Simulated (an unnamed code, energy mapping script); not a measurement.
# MnSb in the zinc-blende structure: energy mapping under LDA+U (2.8 eV), part 2 of 2

Wanted: the magnetic order of MnSb in the zinc-blende structure, its couplings and an estimate of its ordering temperature, by LDA+U (2.8 eV).

LDA with U = 2.8 eV on Mn d, ortho-atomic projectors; plane waves, U on orthogonalised atomic orbitals unless named otherwise, collinear spin, no spin–orbit coupling.

So far. Step 8 (Parallel start in cell C (6 atoms)): The run ends ferromagnetic. For each magnetic atom its energy differs from the parallel run of the first cell by -0.47 meV, an error that one common reference would have brought in. Step 9 (Run 6 (uncompensated ++−; cell C, 6 atoms)): The run ends ferrimagnetic, 183.69 meV a magnetic atom above the parallel order of its cell (energies taken at zero occupation width, not the printed F).

## (10) Parallel start in cell D (6 atoms)

This run holds the same structure in another cell (b 6.425 → 4.543 Å, c 7.869 → 10.159 Å, α 114.1 → 102.9°, β 106.8 → 102.9°).

File input.yaml:

```yaml
crystal:
  lattice:
    - [0.0, 3.212663102, 3.212663102]
    - [0.0, 3.212663102, -3.212663102]
    - [-9.637989306, -3.212663102, 0.0]
  atoms:
    - { symbol: Mn, position: [0.0, 0.0, 0.0], spin: 3.5 }
    - { symbol: Mn, position: [0.333333333, 0.333333333, 0.666666667], spin: 3.5 }
    - { symbol: Mn, position: [0.666666667, 0.666666667, 0.333333333], spin: 3.5 }
    - { symbol: Sb, position: [0.416666667, 0.916666667, 0.833333333] }
    - { symbol: Sb, position: [0.75, 0.25, 0.5] }
    - { symbol: Sb, position: [0.083333333, 0.583333333, 0.166666667] }
magnetization:
  spin_polarized: true
kpoints:
  mp_grid: { grid: [9, 9, 9] }
hamiltonian:
  xc: lda
  hubbard:
    sites:
      - { species: Mn, l: d, u_eff: 2.8 }
      - { site: 0, l: d, u_eff: 2.8, starting_ns: [{ spin: up, occupation_matrix: mn1_major }, { spin: down, occupation_matrix: mn1_minor }] }
      - { site: 1, l: d, u_eff: 2.8, starting_ns: [{ spin: up, occupation_matrix: mn1_major }, { spin: down, occupation_matrix: mn1_minor }] }
      - { site: 2, l: d, u_eff: 2.8, starting_ns: [{ spin: up, occupation_matrix: mn1_major }, { spin: down, occupation_matrix: mn1_minor }] }
    projectors: ortho-atomic
    occupation_matrices:
      mn1_major:
        matrix:
          - [0.993, 0.0, 0.0, 0.0, 0.0]
          - [0.0, 0.977, 0.0, 0.0, 0.0]
          - [0.0, 0.0, 0.977, 0.0, 0.0]
          - [0.0, 0.0, 0.0, 0.993, 0.0]
          - [0.0, 0.0, 0.0, 0.0, 0.977]
      mn1_minor:
        matrix:
          - [0.036, 0.0, 0.0, 0.0, 0.0]
          - [0.0, 0.125, 0.0, 0.0, 0.0]
          - [0.0, 0.0, 0.125, 0.0, 0.0]
          - [0.0, 0.0, 0.0, 0.036, 0.0]
          - [0.0, 0.0, 0.0, 0.0, 0.125]
scf:
  occupations: { method: fermi_dirac, width: 0.08 }
output:
  eigenvalues: true
```

Launch:

```sh
$ dft run input.yaml --threads 4 --pin off --max-ram 8192MiB --backend cpu --events-out ev --progress --plain --runs-dir out
```

Wall time 68 s (4 threads of Arm Neoverse V1, shared host); peak memory 1.6 GiB.

The run ends ferromagnetic. For each magnetic atom its energy differs from the parallel run of the first cell by -0.79 meV, an error that one common reference would have brought in.

## (11) Run 8 (uncompensated ++−; cell D, 6 atoms)

This order reverses 5.33 of the 12 neighbours at 4.54 Å and 1.33 of the 6 neighbours at 6.42 Å, counted for an average magnetic atom.

Changes to input.yaml since step 10:

```diff
@@ -8,3 +8,3 @@
     - { symbol: Mn, position: [0.333333333, 0.333333333, 0.666666667], spin: 3.5 }
-    - { symbol: Mn, position: [0.666666667, 0.666666667, 0.333333333], spin: 3.5 }
+    - { symbol: Mn, position: [0.666666667, 0.666666667, 0.333333333], spin: -3.5 }
     - { symbol: Sb, position: [0.416666667, 0.916666667, 0.833333333] }
@@ -23,3 +23,3 @@
       - { site: 1, l: d, u_eff: 2.8, starting_ns: [{ spin: up, occupation_matrix: mn1_major }, { spin: down, occupation_matrix: mn1_minor }] }
-      - { site: 2, l: d, u_eff: 2.8, starting_ns: [{ spin: up, occupation_matrix: mn1_major }, { spin: down, occupation_matrix: mn1_minor }] }
+      - { site: 2, l: d, u_eff: 2.8, starting_ns: [{ spin: up, occupation_matrix: mn1_minor }, { spin: down, occupation_matrix: mn1_major }] }
     projectors: ortho-atomic
```

Run time: 88 s. Hardware: 4 threads; peak memory 1.7 GiB; 5.8 min of CPU time.

The run ends ferrimagnetic, 148.42 meV a magnetic atom above the parallel order of its cell (energies taken at zero occupation width, not the printed F).

## (12) The fit

Each energy difference is a sum of couplings weighted by the pairs that the order reverses. A few near shells are fitted to the differences by least squares. Energies are those extrapolated to zero occupation width, not the free energies F.

The orders that converged (zero: parallel moments in the same cell):

| order | atoms | energy (meV a magnetic atom) | moments (μB) | moments kept as typed | opposed neighbours at 4.54, 6.42 Å |
| --- | --- | --- | --- | --- | --- |
| parallel in cell A | 4 | 0.00 | 4.26 | yes | 0, 0 |
| compensated +− in cell A | 4 | 159.42 | 4.30 | yes | 6, 6 |
| parallel in cell B | 4 | 0.00 | 4.26 | yes | 0, 0 |
| compensated +− in cell B | 4 | 206.63 | 4.30 | yes | 8, 0 |
| parallel in cell C | 6 | 0.00 | 4.26 | yes | 0, 0 |
| uncompensated ++− in cell C | 6 | 183.69 | 4.24 to 4.40 | yes | 6.67, 2.67 |
| parallel in cell D | 6 | 0.00 | 4.26 | yes | 0, 0 |
| uncompensated ++− in cell D | 6 | 148.42 | 4.27 to 4.34 | yes | 5.33, 1.33 |

The Heisenberg fit (each pair counts twice, positive J is ferromagnetic):

| pair | distance (Å) | neighbours | J (meV) |
| --- | --- | --- | --- |
| Mn–Mn | 4.54 | 12 | 13.3 |
| Mn–Mn | 6.42 | 6 | 0.323 |

Adding the shell at 7.87 Å gives 13, 0.33 and 0.046 meV and a mean-field temperature of 1247 K.

In mean field these couplings order at 1246 K, at q = 0 (the pattern repeats with the chemical cell).

## (13) Finite temperature

Mean field ignores fluctuations and overstates the ordering temperature, so the model is also sampled. The heat capacity peaks where order sets in.

Classical unit spins with these couplings on 10×10×10 copies of a cell that holds the lowest order (1000 spins), heat-bath sweeps, cooled from random directions, 904 sweeps to settle and 2712 measured at each temperature, averaged over 4 runs.

| T (K) | order along the lowest pattern | net moment | heat capacity (k_B a spin) |
| --- | --- | --- | --- |
| 150 | 0.95 | 0.95 | 1.03 |
| 256 | 0.91 | 0.91 | 1.07 |
| 415 | 0.84 | 0.84 | 1.17 |
| 521 | 0.79 | 0.79 | 1.32 |
| 628 | 0.73 | 0.73 | 1.37 |
| 787 | 0.62 | 0.62 | 1.65 |
| 893 | 0.51 | 0.51 | 1.95 |
| 946 | 0.42 | 0.42 | 2.28 |
| 999 | 0.30 | 0.30 | 2.22 |
| 1105 | 0.13 | 0.13 | 0.78 |
| 1265 | 0.08 | 0.08 | 0.37 |
| 1371 | 0.07 | 0.07 | 0.27 |

The smoothed heat capacity peaks at 946 K.

## (14) Outcome

| Item | Value |
| --- | --- |
| lowest order tried | parallel |
| largest fitted value, Mn–Mn at 4.54 Å | 13.3 meV |
| ordering temperature, mean field | 1246 K |
| heat-capacity peak, Monte Carlo | 946 K |

**Reading.** Of the orders tried, MnSb in the zinc-blende structure prefers parallel moments under LDA+U (2.8 eV), and the heat capacity of the fitted model peaks near 946 K (Monte Carlo, classical spins). The largest fitted coupling is the Mn–Mn pair at 4.54 Å, ferromagnetic at 13 meV. The orders also reverse pairs at 7.87 and 9.09 Å, which are not fitted, so the fitted values hold their part too. With 4 differences for 2 couplings the fit misses by 6.1 meV at most, a small part of the spread. In the fitted orders moments change by up to 3.2 % against the parallel run of the same cell, so their size stays put. Every order is gapless on its mesh at this level. In a metal exchange reaches farther, and a short model of fixed moments is less apt. Monte Carlo puts the peak at 0.76 of the mean-field temperature, since mean field leaves out fluctuations. In tests on simple cubic and body-centred models such peaks lay 5 to 6 % under the bulk value. The parallel order holds 4 μB a magnetic atom, spin 2; the common factor (S+1)/S would raise the classical 946 K to 1418 K, a correction that often overshoots. The cell was built from a prototype and relaxed; a distortion that needs a larger cell, or another structure that the compound may prefer, is not captured.

[Logs and program files are shortened in this print: banners, set-up blocks, solver, clock and traceback lines can be left out without a mark of their own.]

[Logs are printed without paths, hosts, clocks, repeated set-up lines and the standing remarks that a program may print on its own settings, such as how far it seeks lower states.]

[Hosts, paths, dates, database ids (printed as entryN), source tags and the programs' standing remarks are cut or masked in the printed files.]

[Where a cell is said to come from a database of computed structures, the database is the Materials Project.]
